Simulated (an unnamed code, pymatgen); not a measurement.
## Indexing a powder pattern

The list is the powder pattern of one crystalline phase, taken with Cu Kα (mean) X-rays, λ = 1.54184 Å. It contains Ge, Zn and K.

Simulated with pymatgen: kinematic powder X-ray diffraction, neutral independent atoms without anomalous dispersion, Lorentz-polarisation factor of an unpolarised beam without monochromator; no thermal factor. Listed are lines of intensity 0.1 or more between 0° and 95°, the first 20.

2θ in degrees (relative intensity): 18.294 (2.2), 21.155 (0.7), 30.093 (0.6), 35.445 (1.4), 37.077 (100), 43.077 (49), 47.165 (0.7), 48.468 (0.4), 53.441 (0.3), 56.968 (0.5), 62.557 (30), 65.775 (0.5), 66.829 (0.2), 70.969 (0.1), 74.006 (0.2), 75.008 (34), 78.971 (10), 81.908 (0.3), 86.760 (0.1), 89.658 (0.4)

**Task.** Index the lines, give the cell and say what the absences tell of the space group.

Take 1/d² = (2 sin θ/λ)² for each line. The values are whole multiples N of one number, 0.014174 Å⁻², so the metric is cubic with N = h² + k² + l².

| 2θ (°) | 1/d² (Å⁻²) | N | hkl | a = d√N (Å) |
| --- | --- | --- | --- | --- |
| 18.294 | 0.04252 | 3 | 111 | 8.3996 |
| 21.155 | 0.05670 | 4 | 200 | 8.3994 |
| 30.093 | 0.11340 | 8 | 220 | 8.3993 |
| 35.445 | 0.15592 | 11 | 311 | 8.3994 |
| 37.077 | 0.17009 | 12 | 222 | 8.3995 |
| 43.077 | 0.22678 | 16 | 400 | 8.3995 |
| 47.165 | 0.26931 | 19 | 331 | 8.3995 |
| 48.468 | 0.28349 | 20 | 420 | 8.3994 |
| 53.441 | 0.34018 | 24 | 422 | 8.3995 |
| 56.968 | 0.38270 | 27 | 511, 333 | 8.3995 |
| 62.557 | 0.45357 | 32 | 440 | 8.3995 |
| 65.775 | 0.49610 | 35 | 531 | 8.3994 |
| 66.829 | 0.51027 | 36 | 442, 600 | 8.3995 |
| 70.969 | 0.56697 | 40 | 620 | 8.3994 |
| 74.006 | 0.60949 | 43 | 533 | 8.3994 |
| 75.008 | 0.62367 | 44 | 622 | 8.3994 |
| 78.971 | 0.68036 | 48 | 444 | 8.3995 |
| 81.908 | 0.72288 | 51 | 711, 551 | 8.3995 |
| 86.760 | 0.79375 | 56 | 642 | 8.3995 |
| 89.658 | 0.83628 | 59 | 731, 553 | 8.3994 |

Cell: a = 8.3995 Å; volume 592.6 Å³.

All indices obey h, k, l all odd or all even, so the lattice is face-centred (F). The space group sets no further condition on zones or rows. Absences alone leave F23, Fm-3, F432, F-43m and Fm-3m; intensities must choose among them.

The lines alone don't give the cell's content. In the model, 4 formula units of KZn6Ge fill the cell, 18.5 Å³ a site, density 5.65 g/cm³.

Structure used (KZn₆Ge, Fm-3m (no. 225)):

| site | atom | x | y | z |
| --- | --- | --- | --- | --- |
| 4a | Ge | 0 | 0 | 0 |
| 24d | Zn | 1/4 | 0 | 3/4 |
| 4b | K | 1/2 | 0 | 0 |

A made-up structure: cell and coordinates come from a PBEsol relaxation of a made-up starting structure.

Measured cost of the runs behind these results (KZn6Ge), all on 4 threads of Arm Neoverse V1, shared host:

| program | run | level | atoms | k-mesh | cutoff | wall time |
| --- | --- | --- | --- | --- | --- | --- |
| pymatgen | X-ray powder pattern | – | – | – | – | 1.8 s |
| unnamed code | cell relaxation | PBEsol | 8 | 5×5×5 | 420 eV | 16 s |

[A formula made up here can match a known compound.]
